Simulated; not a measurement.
## WO2 (2H monolayer): the gap up the ladder of methods

Which level of theory is worth its cost for the gap of WO2 (2H monolayer)?

Program: an electronic-structure code. Level of theory: density functionals, hybrids and G0W0, plane waves, PAW. Results are calculated unless marked as measured.

## 1. Set-up

The cell holds 3 atoms: 1 W and 2 O. Cell: a = 2.808 Å, b = 2.808 Å, c = 28.100 Å, α = 90.0°, β = 90.0°, γ = 120.0°. Vacuum lies along c.

As a file:

```cif
data_structure
_symmetry_space_group_name_H-M 'P 1'
_symmetry_Int_Tables_number 1
_cell_length_a 2.8080
_cell_length_b 2.8080
_cell_length_c 28.1000
_cell_angle_alpha 90.000
_cell_angle_beta 90.000
_cell_angle_gamma 120.000
_cell_volume 191.88
loop_
_atom_site_label
_atom_site_type_symbol
_atom_site_fract_x
_atom_site_fract_y
_atom_site_fract_z
_atom_site_occupancy
W1 W 0.33333 0.66667 0.50000 1
O2 O 0.66667 0.33333 0.54369 1
O3 O 0.66667 0.33333 0.45631 1
```

The structure was relaxed with PBEsol. The runs that relaxed it are not among those shown. Spin-orbit coupling is left out unless a step names it. The Coulomb interaction is cut off across the vacuum.

## 2. PBEsol on the 9×9×1 mesh

The cheap functional maps the bands first; the places of the edges decide which points the dearer methods must see.

This step: DFT, PBEsol, plane waves, PAW; PAW set soft_1.

Input file input.yaml:

```yaml
crystal:
  lattice:
    - [2.8079840141, 0.0, 0.0]
    - [-1.4039920071, 2.4317854897, 0.0]
    - [0.0, 0.0, 28.1]
  atoms:
    - { symbol: W, position: [0.3333333333, 0.6666666667, 0.5] }
    - { symbol: O, position: [0.6666666667, 0.3333333333, 0.543690874] }
    - { symbol: O, position: [0.6666666667, 0.3333333333, 0.456309126] }
  periodic: [true, true, false]
kpoints:
  mp_grid: { grid: [9, 9, 1] }
  band_path:
    path:
      - [0, 0, 0]
      - [0.5, 0, 0]
      - [0.3333333333333, 0.3333333333333, 0]
      - [0, 0, 0]
    npoints: 10
hamiltonian:
  xc: pbesol
  pseudopotentials: { kind: paw, paw: { folder: soft_1 }, xc_functional: pbe }
scf:
  occupations: { method: fermi_dirac, width: 0.02 }
  n_extra_bands: 5
output:
  eigenvalues: true
  write_density: true
  write_potential: true
  elf: true
  volumetric_format: npy
```

Launch:

```console
> dft run input.yaml --threads 4 --pin off --max-ram 17510MiB --backend cpu --events-out ev --progress --plain --runs-dir out
```

Numbers of over 12 decimals in the logs are rounded to 6 here.

The program printed:

```text
scf.n_extra_bands = 5 over 13 filled bands (N_el = 26.0): the run solves 18 bands
Engine: dft, aarch64-unknown-linux-gnu
Pseudopotentials: kind: paw
Pseudopotential: W, paw, valence charge 14, recommended cutoff 420 eV (normal), soft_1/W.paw
Pseudopotential: O, paw, valence charge 6, recommended cutoff 420 eV (normal), soft_1/O.paw
Functional definition: PBEsol
  exchange = pbesol_x
  correlation = pbesol_c
Crystal: 3 atoms, lattice volume = 191.878 Å³
Basis set: ecut = 420 eV, 3777 PW (Γ)
Bands: 18, of which v1, the nominal top of the filled ones, is band 13 counted from 1 (12 counted from 0)
Symmetry: 12 space group operations
Space group: P-6m2 (ITA 187), of the structure as read, at distance tolerance 5.8e-5 Å
k-points: 12 of 81 (time reversal used)
Non-local potential: W, projectors of the file, l = 0: 3, l = 1: 2, l = 2: 2, l = 3: 1
Non-local potential: O, projectors of the file, l = 0: 2, l = 1: 2, l = 2: 1
PAW form: soft (Blöchl's): semilocal exchange-correlation on the pseudo side does not see the compensation charge
PAW frozen core: W, regenerated for the run's functional, and the local potential with it (the file was generated under x = pbe(κ = 0.804, μ = 0.219515), c = pbe(β = 0.066725))
PAW frozen core: O, regenerated for the run's functional, and the local potential with it (the file was generated under x = pbe(κ = 0.804, μ = 0.219515), c = pbe(β = 0.066725))
PAW one-centre angular grid: W, 590 points (default); XC on 64 Gauss nodes
PAW one-centre angular grid: O, 110 points (default); XC on 64 Gauss nodes
Initial density: superposition of atomic densities (neutral atoms: chi_scale 0, normalization atom)
Initial wavefunctions: pseudopotential atomic-orbital guess
Functional: x = pbesol(κ = 0.804, μ = 0.123457), c = pbesol(β = 0.046)
SCF iter   1: F=—  HF=-11382.343324 eV  |F-HF|=—  |Δ(HF+E_count)|=         —  Δρ=6.68e-2  dr2=9.21e0  ethr=3.10e-3  ⟨swp⟩=14.4  Hψ=2038  notcnv=0
preconditioner: auto → none  [insulator: Δε(μ)=1.940 eV  Ē_g=14.319 eV  σ=0.020 eV  W_gap=1.00  n_scr=16 (ndim 8)  ℏωp=11.4 eV  f_vac=0.795  D(μ)=0.00/eV (n_scr^D=0)  ε∞_Penn≈1.6]
SCF iter   2: F=—  HF=-11382.647089 eV  |F-HF|=—  |Δ(HF+E_count)|=   3.04e-1  Δρ=7.88e-2  dr2=1.34e1  ethr=3.10e-3  ⟨swp⟩=6.6  Hψ=983  notcnv=0  defer=12
preconditioner: auto → LDOS  [insulator: Δε(μ)=0.125 eV  Ē_g=11.962 eV  σ=0.020 eV  W_gap=0.91  n_scr=16 (ndim 8)  ℏωp=11.4 eV  f_vac=0.802  D(μ)=0.14/eV (n_scr^D=2)  ε∞_Penn≈1.9  β→1.0]
SCF iter   3: F=—  HF=-11380.235479 eV  |F-HF|=—  |Δ(HF+E_count)|=    2.41e0  Δρ=1.18e-2  dr2=7.90e-2  ethr=3.10e-3  ⟨swp⟩=5.3  Hψ=769  notcnv=0  defer=11
SCF iter   4: F=—  HF=-11380.225103 eV  |F-HF|=—  |Δ(HF+E_count)|=   1.04e-2  Δρ=2.40e-3  dr2=1.16e-2  ethr=3.04e-4  ⟨swp⟩=4.3  Hψ=701  notcnv=0  defer=12
SCF iter   5: F=—  HF=-11380.223374 eV  |F-HF|=—  |Δ(HF+E_count)|=   1.73e-3  Δρ=8.51e-4  dr2=2.44e-3  ethr=4.45e-5  ⟨swp⟩=3.1  Hψ=468  notcnv=0  defer=12
SCF iter   6: F=—  HF=-11380.222892 eV  |F-HF|=—  |Δ(HF+E_count)|=   4.81e-4  Δρ=1.95e-4  dr2=8.94e-5  ethr=9.37e-6  ⟨swp⟩=3.8  Hψ=523  notcnv=0  defer=12
SCF iter   7: F=—  HF=-11380.222965 eV  |F-HF|=—  |Δ(HF+E_count)|=   7.26e-5  Δρ=3.31e-5  dr2=2.12e-6  ethr=3.44e-7  ⟨swp⟩=3.8  Hψ=443  notcnv=0  defer=12
SCF iter   8: F=—  HF=-11380.222965 eV  |F-HF|=—  |Δ(HF+E_count)|=   3.19e-7  Δρ=9.32e-6  dr2=2.69e-7  ethr=8.15e-9  ⟨swp⟩=3.8  Hψ=488  notcnv=0  defer=12
SCF iter   9: F=-11380.222965 eV  HF=-11380.222965 eV  |F-HF|=7.57e-10  |Δ(HF+E_count)|=   5.53e-8  Δρ=8.12e-7  dr2=6.23e-10  ethr=3.85e-10  ⟨swp⟩=18.0  Hψ=1132  notcnv=0
SCF 1 converged in 9 iterations: F = -11380.222965 eV  dr2 = 6.23e-10
[...]
NSCF: frozen V_eff on 31 k-points
WARN: The output density's exchange-correlation potential varies sharply where the density is thin. Do not read a vacuum level from v_tot or v_xc, or from such a field of the output density. On a cell that repeats whose density bears no net charge and no dipole along the vacuum's axis use v_es (v_loc + v_h of the components); under efield.dipole_correction with no amplitude use v_es + v_field, which holds any externa [...]
SCF converged after 9 iterations
Free energy (F): -11380.222965 eV
Harris-Foulkes:  -11380.222965 eV  (|F-HF|=7.57e-10)
Internal energy: -11380.222965 eV  (E = F + TS)
E sigma→0 (E₀):  -11380.222965 eV
Fermi energy:    -5.605160 eV
--- Per-component energies (eV) ---
  E_band       = -704.778490
  E_kinetic    = 757.430907
  E_local      = -54345.148109  (includes V_loc(G=0)·N_el)
  E_nonlocal   = 81.855631
  E_hartree    = 26731.147348
  E_xc         = -406.937085
  E_vxc        = -412.008820  (∫ρ·V_xc dr)
  E_paw        = -8763.932854  (= ΣΔE_a)
  E_vpaw       = -249.205379  (= ΣTr[D̂ρ^β])
  E_aug_tail   = 0.001698  (compensation charges beyond the density's cutoff)
  E_ewald      = 24565.067065
  E_core_change = 0.292434  (= ΣΔE_core)
  E_smearing   = -0.000000  (= −TS)
  E_closure    = -0.000000  (closes the sum)
  Σ components = -11380.222965   (vs F -11380.222965, Δ=0.00e0)
--- Band table (eV; the first three rows and the last of 12) ---
  k-point 0: bands = [... 9 lower, -10.9188, -10.9188, -9.9467, -6.3155, -4.3543, -4.3543, -3.3879, -3.3186, ... 1 higher]
  k-point 1: bands = [... 9 lower, -11.3702, -11.1615, -9.6942, -6.7485, -4.2911, -4.1173, -3.5062, -2.9830, ... 1 higher]
  k-point 2: bands = [... 9 lower, -11.7004, -11.5193, -9.6245, -7.7378, -4.0068, -3.6157, -3.4523, -2.2205, ... 1 higher]
  k-point 11: bands = [... 9 lower, -12.1719, -10.8392, -10.3144, -7.9497, -4.8810, -1.7214, -1.6001, -1.1146, ... 1 higher]
```

It took 5.5 s on 4 threads of Arm Neoverse N1, shared host; peak memory 0.41 GiB.

Reading the cycles: dr2 is the Hartree energy of the density residual (eV), the measure of convergence; HF is the Harris–Foulkes estimate of the energy, which meets the free energy F at convergence.

Numbers from this step:

- filled bands: 13
- gap: 1.434 eV
- valence top at: Γ
- conduction bottom at: K
- least direct gap: 1.961 eV
- cell height: 28.1 Å
- thickness between outer atoms: 2.455 Å
- ionisation potential (top face): 6.315 eV
- electron affinity (top face): 4.881 eV

The gap is indirect, with the least direct gap 0.53 eV higher.

## 3. PBEsol+SOC on the 9×9×1 mesh

Spin-orbit coupling can split or shift the edges; a non-collinear run measures by how much.

This step: DFT, PBEsol with spin-orbit coupling, plane waves, PAW; PAW set soft_1.

input.yaml, the sections that differ from step 2:

```yaml
hamiltonian:
  xc: pbesol
  pseudopotentials: { kind: paw_fr, paw: { folder: soft_1 }, xc_functional: pbe }
scf:
  occupations: { method: fixed }
  n_extra_bands: 10
magnetization:
  noncollinear: true
  spin_orbit: true
output:
  eigenvalues: true
# crystal, kpoints: as in step 2
```

The program printed:

```text
[...]
non-collinear run that drives no moment, with spin-orbit: no starting moment large enough to seed its density (crystal.atoms[].spin), no starting occupations that ask for one, no magnetisation constraint and no magnetic field, so the semilocal B_xc is pinned to zero
Crystal: 3 atoms, lattice volume = 191.878 Å³
Basis set: ecut = 420 eV, 3777 PW (Γ)
Bands: 36, of which v1, the nominal top of the filled ones, is band 26 counted from 1 (25 counted from 0)
Symmetry: 12 space group operations + 12 with time reversal
[...]
k-points: 12 of 81 (time reversal used)
Projection manifold: j_resolved (fully-relativistic pseudo-atomic orbitals)
[...]
NSCF: frozen V_eff on 31 k-points
SCF converged after 8 iterations
Magnetization: |M| = 0.0000 μB,  M = (+0.0000, +0.0000, +0.0000) μB
Absolute magnetization: 0.0000 μB (∫|m|)
  site 0: m = (+0.0000, +0.0000, +0.0000) μB, |m| = 0.0000 μB  (R = 0.84 Å)
  site 1: m = (+0.0000, +0.0000, +0.0000) μB, |m| = 0.0000 μB  (R = 0.84 Å)
  site 2: m = (+0.0000, +0.0000, +0.0000) μB, |m| = 0.0000 μB  (R = 0.84 Å)
Free energy (F): -11404.349996 eV
[...]
Internal energy: -11404.349996 eV  (E = F + TS)
E sigma→0 (E₀):  -11404.349996 eV
Fermi energy:    -6.325505 eV
[...]
--- Band table (eV; the first three rows and the last of 12) ---
  k-point 0: bands = [... 22 lower, -9.9489, -9.9489, -6.3255, -6.3255, -4.5686, -4.5686, -4.1491, -4.1491, ... 6 higher]
  k-point 1: bands = [... 22 lower, -9.6971, -9.6971, -6.7528, -6.7528, -4.4419, -4.4419, -4.0141, -4.0141, ... 6 higher]
  k-point 2: bands = [... 22 lower, -9.6276, -9.6276, -7.7331, -7.7331, -4.1161, -4.1161, -3.6746, -3.6746, ... 6 higher]
  k-point 11: bands = [... 22 lower, -10.3400, -10.2924, -8.1359, -7.7447, -4.9065, -4.8878, -2.0104, -1.8121, ... 6 higher]
```

Wall time 30 s (4 threads); peak memory 0.84 GiB; 1.9 min of CPU time.

This step gave:

```yaml
filled_bands: 26
gap: 1.419 eV
valence_top_at: Γ
conduction_bottom_at: K
least_direct_gap: 1.757 eV
cell_height: 28.1 Å
thickness_between_outer_atoms: 2.455 Å
ionisation_potential_top_face: 6.325 eV
electron_affinity_top_face: 4.906 eV
```

The gap stands −0.02 eV against PBEsol.

## 4. HSE06 on the 6×6×1 mesh

HSE06 mixes in a quarter of exact exchange at short range. Exchange couples all pairs of k points, which makes a full band path dear, so levels are read on the mesh and at chosen points.

This step: DFT, HSE06, plane waves, PAW; PAW set soft_1.

input.yaml, the sections that differ from step 3:

```yaml
kpoints:
  mp_grid: { grid: [6, 6, 1] }
  band_path:
    path: [[0.0, 0.0, 0.0], [0.5, 0.0, 0.0], [0.3333333333, 0.3333333333, 0.0]]
    npoints: 1
hamiltonian:
  xc: hse06
  pseudopotentials: { kind: paw, paw: { folder: soft_1 } }
scf:
  occupations: { method: fixed }
  n_extra_bands: 5
  convergence: { dr2_threshold: 1.0e-10 }
# crystal, output: as in step 3
# magnetization: removed
```

The program printed:

```text
[...]
davidson cushion auto → on  (no smearing: the cushion is to keep the highest requested band from converging to the state above it; pin scf.eigensolver.cushion to override)
Crystal: 3 atoms, lattice volume = 191.878 Å³
Basis set: ecut = 420 eV, 3777 PW (Γ)
Bands: 18, of which v1, the nominal top of the filled ones, is band 13 counted from 1 (12 counted from 0)
Symmetry: 12 space group operations
[...]
k-points: 7 of 36 (time reversal used)
[...]
k-point 0: bands = [... 9 lower, -12.1262, -12.1262, -11.2210, -6.9591, -4.1974, -4.1974, -2.9175, -2.8470, ... 1 higher]
  k-point 1: bands = [... 9 lower, -13.0162, -12.6591, -10.8703, -7.9635, -4.0119, -3.6750, -3.0792, -2.1017, ... 1 higher]
  k-point 2: bands = [... 9 lower, -13.5387, -12.1033, -11.0999, -9.1191, -3.1182, -2.9416, -2.4626, -0.8430, ... 1 higher]
  k-point 6: bands = [... 9 lower, -13.4908, -12.1046, -11.7007, -8.6931, -4.8769, -1.1601, -1.0645, -0.4548, ... 1 higher]
  the weakly bound empty levels are not read free of the cell's end (exact_exchange)
[key lines of the parts left out:]
Free energy (F): -11521.832274 eV
Fermi energy:    -6.959082 eV
```

It took 42 s on 4 threads; peak memory 1.9 GiB.

Numbers from this step:

```
gap                             : 2.082 eV
valence top at                  : Γ
conduction bottom at            : K
least direct gap                : 2.762 eV
ionisation potential (top face) : 6.959 eV
electron affinity (top face)    : 4.877 eV
```

The gap stands +0.65 eV against PBEsol.

## 5. PBE0 on the 6×6×1 mesh

PBE0 differs from HSE06 by long-range exchange, so the pair shows what that tail is worth.

This step: DFT, PBE0, plane waves, PAW; PAW set soft_1.

input.yaml: that of step 4 with these lines changed.

```diff
@@ -16,3 +16,3 @@
 hamiltonian:
-  xc: hse06
+  xc: pbe0
   pseudopotentials: { kind: paw, paw: { folder: soft_1 } }
@@ -21,3 +21,2 @@
   n_extra_bands: 5
-  convergence: { dr2_threshold: 1.0e-10 }
 output:
```

The program printed:

```text
[...]
Crystal: 3 atoms, lattice volume = 191.878 Å³
Basis set: ecut = 420 eV, 3777 PW (Γ)
Bands: 18, of which v1, the nominal top of the filled ones, is band 13 counted from 1 (12 counted from 0)
Symmetry: 12 space group operations
[...]
k-points: 7 of 36 (time reversal used)
[...]
k-point 0: bands = [... 9 lower, -12.5238, -12.5238, -11.6335, -7.3059, -3.8448, -3.8448, -2.5584, -2.4704, ... 1 higher]
  k-point 1: bands = [... 9 lower, -13.4250, -13.0629, -11.2768, -8.3374, -3.6530, -3.3088, -2.7064, -1.7194, ... 1 higher]
  k-point 2: bands = [... 9 lower, -13.9517, -12.5098, -11.5094, -9.5190, -2.7510, -2.5616, -2.0842, -0.4549, ... 1 higher]
  k-point 6: bands = [... 9 lower, -13.9109, -12.5151, -12.1112, -9.0638, -4.5434, -0.7745, -0.6760, -0.0678, ... 1 higher]
  the weakly bound empty levels are not read free of the cell's end (exact_exchange)
[key lines of the parts left out:]
Free energy (F): -11519.521764 eV
Fermi energy:    -7.305873 eV
```

The job ended after 40 s (4 threads; peak memory 1.9 GiB).

Numbers from this step:

| Property | Result |
| --- | --- |
| gap | 2.762 eV |
| valence top at | Γ |
| conduction bottom at | K |
| least direct gap | 3.461 eV |
| ionisation potential (top face) | 7.306 eV |
| electron affinity (top face) | 4.543 eV |

The gap stands +1.33 eV against PBEsol.

(Continued in part 2 of 2.)

[Paths, hosts, dates, memory and timing lines, banners, echoed tables and standing remarks are left out of the program output.]

[Logs are printed without paths, hosts, clocks, repeated set-up lines and the standing remarks that a program may print on its own settings, such as how far it seeks lower states.]

[Runs of the session that timed out or met a known fault of the program may be left out.]

[Cells called generated may have been cut or substituted from an entry of the Crystallography Open Database or the Materials Project.]

[Hosts, paths, dates, database ids (printed as entryN), source tags and the programs' standing remarks are cut or masked in the printed files.]
